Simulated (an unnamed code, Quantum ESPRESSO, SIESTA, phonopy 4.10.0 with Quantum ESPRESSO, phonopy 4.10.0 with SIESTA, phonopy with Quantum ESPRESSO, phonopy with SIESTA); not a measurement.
## CdH2 (P-3m1): what a setting does to phonons from forces

Which setting is enough for the force constants of CdH2 (P-3m1)?

Main program and level: Quantum ESPRESSO 7.5; DFT PBE, plane waves, GBRV ultrasoft pseudopotentials (first level).

The structure was built from a prototype and need not be the compound's stable phase.

**1. The starting structure**

It takes space group P-3m1 (No. 164, trigonal). Conventional cell: a = 3.323 Å, b = 3.323 Å, c = 5.317 Å, α = 90.00°, β = 90.00°, γ = 120.00°. Cd has 6 H at 2.33 Å nearest. Nearest to H lie 3 Cd at 2.33 Å. Farther neighbours are not listed.

**2. A first look**

A cheap run with smearing and empty bands tells whether the crystal has a gap, which sets the smearing width and the k meshes later on.

This step: DFT PBE, scalar-relativistic, plane waves, PAW; PAW set soft_1 (unnamed code).

The input, input.yaml:

```yaml
crystal:
  lattice:
    - [3.32336938, 0.0, 0.0]
    - [-1.66168469, 2.87812231, 0.0]
    - [0.0, 0.0, 5.317391]
  atoms:
    - { symbol: Cd, position: [0.0, 0.0, 0.0] }
    - { symbol: H, position: [0.33333333, 0.66666667, 0.25] }
    - { symbol: H, position: [0.66666667, 0.33333333, 0.75] }
kpoints:
  mp_grid: { grid: [6, 6, 4] }
hamiltonian:
  xc: pbe
  pseudopotentials: { kind: paw, paw: { folder: soft_1 } }
scf:
  occupations: { method: gaussian, width: 0.1 }
output:
  forces: true
  stress: true
  eigenvalues: true
```

Launch:

```bash
> dft run input.yaml --threads 2 --pin off --max-ram 5120MiB --backend cpu --events-out ev --progress --plain --runs-dir out
```

Numbers of over 12 decimals in the logs are rounded to 6 here.

Output:

```text
Engine: dft, x86_64-unknown-linux-gnu
Pseudopotentials: kind: paw
Pseudopotential: Cd, paw, valence charge 20, recommended cutoff 420 eV (normal), soft_1/Cd.paw
Pseudopotential: H, paw, valence charge 1, recommended cutoff 420 eV (normal), soft_1/H.paw
Functional definition: PBE
  parameter kappa = 0.804
  parameter beta = 0.066725
  exchange = pbe_x(kappa = kappa, mu = beta*pi^2/3)
  correlation = pbe_c(beta = beta)
Crystal: 3 atoms, lattice volume = 50.861 Å³
Basis set: ecut = 420 eV, 989 PW (Γ), exchange–correlation on 48×48×72 points (8 copies of the dense FFT grid, shifted against one another)
Bands: 15, of which v1, the nominal top of the filled ones, is band 11 counted from 1 (10 counted from 0)
Symmetry: 12 space group operations
Space group: P-3m1 (ITA 164), of the structure as read, at distance tolerance 3.7e-5 Å
k-points: 24 of 144
Non-local potential: Cd, projectors of the file, l = 0: 3, l = 1: 2, l = 2: 2, l = 3: 1
[...]
E_ewald      = -2056.216056
  E_smearing   = -0.000000  (= −TS)
  E_closure    = 0.000000  (closes the sum)
  Σ components = -8284.577874   (vs F -8284.577874, Δ=0.00e0)
--- Forces (eV/Å), atoms counted from 1 ---
  atom   1  Cd     0.00000000     0.00000000     0.00000000
  atom   2  H     -0.00000000     0.00000000    -1.00203328
  atom   3  H      0.00000000    -0.00000000     1.00203328
  max |Σ_I F_I| component: 4.63e-18 eV/Å
--- Stress (GPa, compression-positive) ---
       -7.665787       0.000000      -0.000000
        0.000000      -7.665787      -0.000000
       -0.000000      -0.000000      -8.404004
  P = ⅓ Tr σ = -7.9119 GPa (-79.119 kbar)
--- Band table (eV; the first three rows and the last of 24) ---
  k-point 0: bands = [... 7 lower, -4.1413, -4.1413, -2.9190, 1.1896, 6.5564, 13.0329, 13.0711, 16.2944]
  k-point 1: bands = [... 7 lower, -4.1418, -4.1418, -2.7738, 0.6608, 7.5812, 12.3286, 13.3871, 16.4012]
  k-point 2: bands = [... 7 lower, -4.1422, -4.1422, -2.5980, 0.1753, 8.9416, 11.3210, 13.6544, 16.5174]
  k-point 23: bands = [... 7 lower, -4.3476, -4.1663, 2.4100, 2.4100, 4.7315, 7.9457, 7.9457, 8.5740]
[key lines of the parts left out:]
SCF converged after 7 iterations
Free energy (F): -8284.577874 eV
Fermi energy:    3.679157 eV
```

It took 1.7 s on 2 threads of Intel Xeon Platinum 8559C (Emerald Rapids), shared host; peak memory 0.34 GiB.

Worked out from the results:

| Item | Value |
| --- | --- |
| pressure | -7.912 GPa |
| gap on the k-mesh | 1.612 eV |
| volume per atom | 16.95 Å³ |

A gap of 1.6 eV opens on this mesh, so the crystal is taken as an insulator; the start stands at -7.9 GPa.

**3. The level's own cell, Quantum ESPRESSO PBE**

A level has its own equilibrium cell, which is sought here; levels that aren't relaxed below take the first one's cell. Plane waves with GBRV ultrasoft potentials: the basis doesn't move with the atoms and converges with the cutoff.

This step: DFT PBE, plane waves, GBRV ultrasoft pseudopotentials (Quantum ESPRESSO 7.5).

The input, relax.py:

```python
import os
import numpy as np
from ase.io import read, write
from ase.calculators.espresso import Espresso, EspressoProfile
from ase.constraints import FixSymmetry
from ase.optimize import BFGS
from ase.filters import FrechetCellFilter

def calculator(label):
    return Espresso(profile=EspressoProfile(command='mpirun -n 2 pw.x -nk 2', pseudo_dir=os.path.abspath('pseudo')), directory=label,
                    pseudopotentials={'Cd': 'Cd.upf', 'H': 'H.upf'}, kpts=(9, 9, 4),
                    input_data=dict(ecutwfc=54.0, ecutrho=324.0, occupations='smearing', smearing='gaussian', degauss=0.002, conv_thr=1e-10,
                                    mixing_beta=0.7, electron_maxstep=200, tprnfor=True, tstress=True))

atoms = read('POSCAR')
atoms.set_constraint(FixSymmetry(atoms, symprec=1e-3))
atoms.calc = calculator('relax')
opt = BFGS(FrechetCellFilter(atoms), trajectory='relax.traj')
if not opt.run(fmax=0.002, steps=80):
    raise RuntimeError('relaxation not converged')
print('cell', atoms.cell.cellpar().round(4), 'volume per atom', round(atoms.get_volume() / len(atoms), 4))
```

The input, POSCAR:

```
Cd H 
 1.0000000000000000
     3.3233693799999999    0.0000000000000000    0.0000000000000000
    -1.6616846900000000    2.8781223100000002    0.0000000000000000
     0.0000000000000000    0.0000000000000000    5.3173909999999998
 Cd  H  
   1   2
Direct
  0.0000000000000000  0.0000000000000000  0.0000000000000000
  0.3333333300000000  0.6666666700000000  0.2500000000000000
  0.6666666700000000  0.3333333299999999  0.7500000000000000
```

Launch:

```bash
> python relax.py
```

Output:

```text
[banners, grids, parts of the stress and lines that vanish by symmetry left out]
[clock times left out]
Step          Energy          fmax
BFGS:    0    -1590.975766        0.991844
BFGS:    1    -1591.034032        0.941333
BFGS:    2    -1591.430781        0.130312
BFGS:    3    -1591.434108        0.085571
[...]
BFGS:   16    -1591.428411        0.019971
BFGS:   17    -1591.428889        0.001816
cell [  3.157    3.157    4.5237  90.      90.     120.    ] volume per atom 13.0152
```

Step by step:

```
step  energy less that of the first step (eV)  largest force (eV/Å)  volume (Å³)
   1                                   0.0000                0.9918        50.86
   2                                  -0.0583                0.9456        50.22
   3                                  -0.4550                0.0211        41.93
   4                                  -0.4583                0.0434        42.34
   5                                  -0.4584                0.0334        42.29
   6                                  -0.4594                0.0144        42.16
   7                                  -0.4610                0.0413        42.20
   8                                  -0.4628                0.0433        42.36
   9                                  -0.4635                0.0319        42.46
  10                                  -0.4638                0.0241        42.49
  11                                  -0.4639                0.0155        42.49
  12                                  -0.4639                0.0012        42.45
  13                                  -0.4635                0.0207        42.24
  14                                  -0.4617                0.0491        41.61
  15                                  -0.4572                0.0712        40.28
  16                                  -0.4530                0.0588        39.20
  17                                  -0.4526                0.0235        38.98
  18                                  -0.4531                0.0005        39.05
```

```
     cell as run  before  after   change
           a (Å)   3.323  3.157   -5.0 %
           b (Å)   3.323  3.157   -5.0 %
           c (Å)   5.317  4.524  -14.9 %
volume (Å³/atom)   16.95  13.02  -23.2 %
```

The atoms that moved most (Å, as changes of fractional coordinates times the final cell):

```
atom     dx     dy      dz  length
  H3  0.000  0.000   0.106   0.106
  H2  0.000  0.000  -0.106   0.106
```

The relaxed structure:

```
CELL_PARAMETERS angstrom
3.15700 0.00000 0.00000
-1.57850 2.73404 0.00000
0.00000 0.00000 4.52369
ATOMIC_POSITIONS crystal
Cd 0.00000 0.00000 0.00000
H 0.33333 0.66667 0.22655
H 0.66667 0.33333 0.77345
```

Numbers from this step:

```yaml
volume_per_atom: 13.02 Å³
```

The energy was lower at 42.5 Å³ than at the end (39.0 Å³): at this cutoff Pulay stress pulls the cell too small.

**4. Displaced cells, Quantum ESPRESSO PBE (own cell)**

At the zone centre all cells move alike, so single atoms of the unit cell are moved, by 0.02 Å along the few directions that symmetry leaves unlike. A plane-wave run of another program serves as the yardstick of the series.

The input, forces.py:

```python
import os
import numpy as np
from ase.io import read, write
from ase.calculators.espresso import Espresso, EspressoProfile
from glob import glob

def calculator(label):
    return Espresso(profile=EspressoProfile(command='mpirun -n 2 pw.x -nk 2', pseudo_dir=os.path.abspath('pseudo')), directory=label,
                    pseudopotentials={'Cd': 'Cd.upf', 'H': 'H.upf'}, kpts=(9, 9, 4),
                    input_data=dict(ecutwfc=40.0, ecutrho=240.0, occupations='smearing', smearing='gaussian', degauss=0.002, conv_thr=1e-10,
                                    mixing_beta=0.7, electron_maxstep=200, tprnfor=True, tstress=False))

forces = []
for name in sorted(glob('POSCAR-*')):
    atoms = read(name, format='vasp')
    atoms.calc = calculator(name.replace('POSCAR', 'disp'))
    forces.append(atoms.get_forces())
    print(name, 'energy', round(atoms.get_potential_energy(), 6), 'eV  largest force', round(float(abs(forces[-1]).max()), 5), 'eV/A', flush=True)
np.save('forces.npy', np.array(forces))
```

The input, POSCAR:

```
Cd H 
 1.0000000000000000
     3.1570003733508778    0.0000000000000000    0.0000000000000000
    -1.5785001866754389    2.7340425230788177    0.0000000000000000
     0.0000000000000000    0.0000000000000000    4.5236881999999987
 Cd  H  
   1   2
Direct
  0.0000000000000000  0.0000000000000000  0.0000000000000000
  0.3333333333333333  0.6666666666666666  0.2265510000000000
  0.6666666666666666  0.3333333333333333  0.7734490000000001
```

The input, displace.py:

```python
import phonopy
from phonopy.interface.calculator import read_crystal_structure, write_supercells_with_displacements

cell, info = read_crystal_structure('POSCAR', interface_mode='vasp')
ph = phonopy.Phonopy(cell, supercell_matrix=[1, 1, 1], primitive_matrix='P')
ph.generate_displacements(distance=0.02)
write_supercells_with_displacements('vasp', ph.supercell, ph.supercells_with_displacements)
ph.save('phonopy_disp.yaml')
print(len(ph.supercells_with_displacements), 'displaced supercells of', len(ph.supercell), 'atoms')
```

Launch:

```bash
> python displace.py
> python forces.py
```

Output:

```text
POSCAR-001 energy -1591.396223 eV  largest force 0.06586 eV/A
POSCAR-002 energy -1591.396349 eV  largest force 0.04468 eV/A
POSCAR-003 energy -1591.396336 eV  largest force 0.04572 eV/A
```

Hardware: 2 MPI ranks.

The largest force components lie between 0.045 and 0.066 eV/Å. The forces are taken at 40 Ry, well under the cutoff of the relaxation, so they carry a larger basis error.

**5. Force constants by phonopy, Quantum ESPRESSO PBE (own cell)**

Forces over shifts give the constants, symmetry fills in the rest, and the drift of the forces is removed so that the acoustic modes vanish at Γ.

The input, phonons.py:

```python
import numpy as np
import phonopy

ph = phonopy.load('phonopy_disp.yaml', produce_fc=False, is_nac=False)
f = np.load('forces.npy')
ph.forces = f - f.mean(axis=1, keepdims=True)
ph.produce_force_constants()
ph.symmetrize_force_constants()
ph.run_qpoints([[0, 0, 0]])
print('THz', np.round(ph.qpoints.frequencies[0], 3))
ph.set_irreps([0, 0, 0], degeneracy_tolerance=0.05)
ph.show_irreps()
```

Launch:

```bash
> python phonons.py
```

Output:

```text
THz [-0.    -0.     0.     9.207  9.207 22.254 24.721 24.721 29.164]

-------------------------------
  Irreducible representations
-------------------------------
q-point: [0. 0. 0.]
Point group: -3m
Point group at q-point: -3m

Original rotation matrices:

     1         2         3         4         5         6
 --------  --------  --------  --------  --------  --------
  1  0  0  -1  0  0   0 -1  0   0  1  0  -1  1  0   1 -1  0
  0  1  0   0 -1  0   1 -1  0  -1  1  0  -1  0  0   1  0  0
  0  0  1   0  0 -1   0  0  1   0  0 -1   0  0  1   0  0 -1

     7         8         9        10        11        12
 --------  --------  --------  --------  --------  --------
  0  1  0   0 -1  0   1 -1  0  -1  1  0  -1  0  0   1  0  0
  1  0  0  -1  0  0   0 -1  0   0  1  0  -1  1  0   1 -1  0
  0  0 -1   0  0  1   0  0 -1   0  0  1   0  0 -1   0  0  1

Transformation matrix:

 1.000  0.000  0.000
 0.000  1.000  0.000
 0.000  0.000  1.000

Rotation matrices after transformation matrix:

     E         i        C3        S6        C3        S6
 --------  --------  --------  --------  --------  --------
  1  0  0  -1  0  0   0 -1  0   0  1  0  -1  1  0   1 -1  0
  0  1  0   0 -1  0   1 -1  0  -1  1  0  -1  0  0   1  0  0
  0  0  1   0  0 -1   0  0  1   0  0 -1   0  0  1   0  0 -1

    C2'       sgd       C2'       sgd       C2'       sgd
 --------  --------  --------  --------  --------  --------
  0  1  0   0 -1  0   1 -1  0  -1  1  0  -1  0  0   1  0  0
  1  0  0  -1  0  0   0 -1  0   0  1  0  -1  1  0   1 -1  0
  0  0 -1   0  0  1   0  0 -1   0  0  1   0  0 -1   0  0  1

Character table:

  1 (  -0.000): Not found. Try adjusting tolerance value in IRREPS.
    ( 3,   0.0) ( 3, 180.0) ( 0,   0.0) ( 0,   0.0) ( 0,   0.0) ( 0,   0.0)
    ( 1, 180.0) ( 1,   0.0) ( 1, 180.0) ( 1,   0.0) ( 1, 180.0) ( 1,   0.0)

  4 (   9.207): Eu
    ( 2,   0.0) ( 2, 180.0) ( 1, 180.0) ( 1,   0.0) ( 1, 180.0) ( 1,   0.0)
    ( 0,   0.0) ( 0,   0.0) ( 0,   0.0) ( 0,   0.0) ( 0,   0.0) ( 0,   0.0)

  6 (  22.254): A2u
    ( 1,   0.0) ( 1, 180.0) ( 1,   0.0) ( 1, 180.0) ( 1,   0.0) ( 1, 180.0)
    ( 1, 180.0) ( 1,   0.0) ( 1, 180.0) ( 1,   0.0) ( 1, 180.0) ( 1,   0.0)

  7 (  24.721): Eg
    ( 2,   0.0) ( 2,   0.0) ( 1, 180.0) ( 1, 180.0) ( 1, 180.0) ( 1, 180.0)
    ( 0,   0.0) ( 0,   0.0) ( 0,   0.0) ( 0,   0.0) ( 0,   0.0) ( 0,   0.0)

  9 (  29.164): A1g
    ( 1,   0.0) ( 1,   0.0) ( 1,   0.0) ( 1,   0.0) ( 1,   0.0) ( 1,   0.0)
    ( 1,   0.0) ( 1,   0.0) ( 1,   0.0) ( 1,   0.0) ( 1,   0.0) ( 1,   0.0)
```

Worked out from the results:

```yaml
highest_optical_zone_centre_mode_no_lo_to_term: 972.8 cm⁻¹
lowest_optical_zone_centre_mode: 307.1 cm⁻¹
```

No LO-TO term; unit eigenvectors of the mass-weighted matrix. Modes at Γ, with each element's share of the kinetic energy:

```
mode  frequency (cm⁻¹)  Cd %  H %
   1               0.0    98    2
   2               0.0    98    2
   3               0.0    98    2
   4             307.1     2   98
   5             307.1     2   98
   6             742.3     2   98
   7             824.6     0  100
   8             824.6     0  100
   9             972.8     0  100
```

Displacements in mode 5 (307.1 cm⁻¹), the largest set to 1:
```
Cd1 -0.02  0.00  0.00
H2   1.00  0.00  0.00
H3   1.00  0.00  0.00
```

Displacements in mode 9 (972.8 cm⁻¹), the largest set to 1:
```
Cd1  0.00  0.00  0.00
H2   0.00  0.00 -1.00
H3   0.00  0.00  1.00
```

The lowest optical mode at Γ lies at 307 cm⁻¹.

**6. Forces on displaced atoms, shift 0.02 Å**

A small shift can drown in the noise of the forces and a large one picks up anharmonic terms, so the shift is scanned. Strictly confined atomic orbitals (DZP) keep the basis small; forces then carry an error of the basis and a ripple from the real-space grid.

This step: DFT PBE, numerical atomic orbitals (DZP), PseudoDojo norm-conserving pseudopotentials converted to PSML (SIESTA 5.4.2).

The input, forces.py:

```python
import os
import numpy as np
from ase.io import read, write
from ase.units import Rydberg
from ase.calculators.siesta import Siesta
from ase.calculators.siesta.parameters import Species
from glob import glob

def calculator(label):
    return Siesta(label='siesta', directory=label, command='mpirun -n 2 siesta < PREFIX.fdf > PREFIX.out', xc='PBE', basis_set='DZP',
                  energy_shift=0.02 * Rydberg, mesh_cutoff=800 * Rydberg, spin='non-polarized', pseudo_path=os.path.abspath('pseudo'), symlink_pseudos=True,
                  species=[Species(symbol=e, basis_set='DZP', pseudopotential=e + '.psml') for e in ['Cd', 'H']],
                  fdf_arguments={'kgrid.MonkhorstPack': ['9 0 0 0.0', '0 9 0 0.0', '0 0 6 0.0'], 'SCF.DM.Tolerance': 1e-6, 'MaxSCFIterations': 200, 'SCF.MustConverge': True,
                                 'ElectronicTemperature': '0.01 eV', 'SCF.Mixer.Weight': 0.2, 'SCF.Mixer.History': 8, 'Diag.ParallelOverK': True,
                                 'Grid.CellSampling': ['0.5 0.5 0.0', '0.5 0.0 0.5', '0.0 0.5 0.5']})

forces = []
for name in sorted(glob('POSCAR-*')):
    atoms = read(name, format='vasp')
    atoms.calc = calculator(name.replace('POSCAR', 'disp'))
    forces.append(atoms.get_forces())
    print(name, 'energy', round(atoms.get_potential_energy(), 6), 'eV  largest force', round(float(abs(forces[-1]).max()), 5), 'eV/A', flush=True)
np.save('forces.npy', np.array(forces))
```

POSCAR is that of step 4.

displace.py is that of step 4.

Launch:

```bash
> python displace.py
> python forces.py
```

Output:

```text
POSCAR-001 energy -4798.545479 eV  largest force 0.24857 eV/A
POSCAR-002 energy -4798.541777 eV  largest force 0.2633 eV/A
POSCAR-003 energy -4798.549148 eV  largest force 0.20993 eV/A
```

The largest force components lie between 0.21 and 0.26 eV/Å.

**7. Force constants by phonopy, shift 0.02 Å**

phonons.py is that of step 5.

Launch:

```bash
> python phonons.py
```

Output:

```text
THz [-7.942 -7.942  0.     0.     0.    19.304 24.393 24.393 28.155]

-------------------------------
  Irreducible representations
-------------------------------
q-point: [0. 0. 0.]
Point group: -3m
Point group at q-point: -3m

Original rotation matrices:

     1         2         3         4         5         6
 --------  --------  --------  --------  --------  --------
  1  0  0  -1  0  0   0 -1  0   0  1  0  -1  1  0   1 -1  0
  0  1  0   0 -1  0   1 -1  0  -1  1  0  -1  0  0   1  0  0
  0  0  1   0  0 -1   0  0  1   0  0 -1   0  0  1   0  0 -1

     7         8         9        10        11        12
 --------  --------  --------  --------  --------  --------
[...]
Transformation matrix:

 1.000  0.000  0.000
 0.000  1.000  0.000
 0.000  0.000  1.000

Rotation matrices after transformation matrix:

     E         i        C3        S6        C3        S6
 --------  --------  --------  --------  --------  --------
[...]
C2'       sgd       C2'       sgd       C2'       sgd
 --------  --------  --------  --------  --------  --------
[...]
1  0  0  -1  0  0   0 -1  0   0  1  0  -1  1  0   1 -1  0
  0  0 -1   0  0  1   0  0 -1   0  0  1   0  0 -1   0  0  1

Character table:

  1 (  -7.942): Eu
    ( 2,   0.0) ( 2, 180.0) ( 1, 180.0) ( 1,   0.0) ( 1, 180.0) ( 1,   0.0)
    ( 0,   0.0) ( 0,   0.0) ( 0,   0.0) ( 0,   0.0) ( 0,   0.0) ( 0,   0.0)

  3 (   0.000): Not found. Try adjusting tolerance value in IRREPS.
    ( 3,   0.0) ( 3, 180.0) ( 0,   0.0) ( 0,   0.0) ( 0,   0.0) ( 0,   0.0)
[...]
6 (  19.304): A2u
[...]
7 (  24.393): Eg
[...]
9 (  28.155): A1g
    ( 1,   0.0) ( 1,   0.0) ( 1,   0.0) ( 1,   0.0) ( 1,   0.0) ( 1,   0.0)
    ( 1,   0.0) ( 1,   0.0) ( 1,   0.0) ( 1,   0.0) ( 1,   0.0) ( 1,   0.0)
```

The highest optical mode goes from 973 cm⁻¹ in the first run to 939 cm⁻¹ in the same cell. An imaginary mode of 265i cm⁻¹ appears.

**8. Side by side: Quantum ESPRESSO PBE GBRV ultrasoft 40 (own cell) and SIESTA PBE DZP, shift 0.02 A**

Modes are matched by rank at each shared wavevector, so modes of unlike symmetry can be paired where their order differs.

Worked out from the results:

```
root-mean-square difference : 333.0 cm⁻¹
largest difference          : 572.0 cm⁻¹
```

Mode numbers are those of the first run; the acoustic modes at Γ are left out. Frequencies side by side, by row:

```
q (reciprocal lattice)  mode  Quantum ESPRESSO PBE GBRV ultrasoft 40 (own cell) (cm⁻¹)  SIESTA PBE DZP, shift 0.02 A (cm⁻¹)
                 0 0 0     4                                                     307.1                               -264.9
                 0 0 0     5                                                     307.1                               -264.9
                 0 0 0     6                                                     742.3                                643.9
                 0 0 0     7                                                     824.6                                813.6
                 0 0 0     8                                                     824.6                                813.6
                 0 0 0     9                                                     972.8                                939.2
```

The largest difference on the solved modes is 572.0 cm⁻¹, 59 % of the first level's highest frequency, between 307 and 265i cm⁻¹ as paired by rank.

(Part 1 of 3 ends here.)

[Host names and launcher messages were left out of these logs when they were recorded.]

[Logs are printed without paths, hosts, clocks, repeated set-up lines and the standing remarks that a program may print on its own settings, such as how far it seeks lower states.]

[Hosts, paths, dates, database ids (printed as entryN), source tags and the programs' standing remarks are cut or masked in the printed files.]
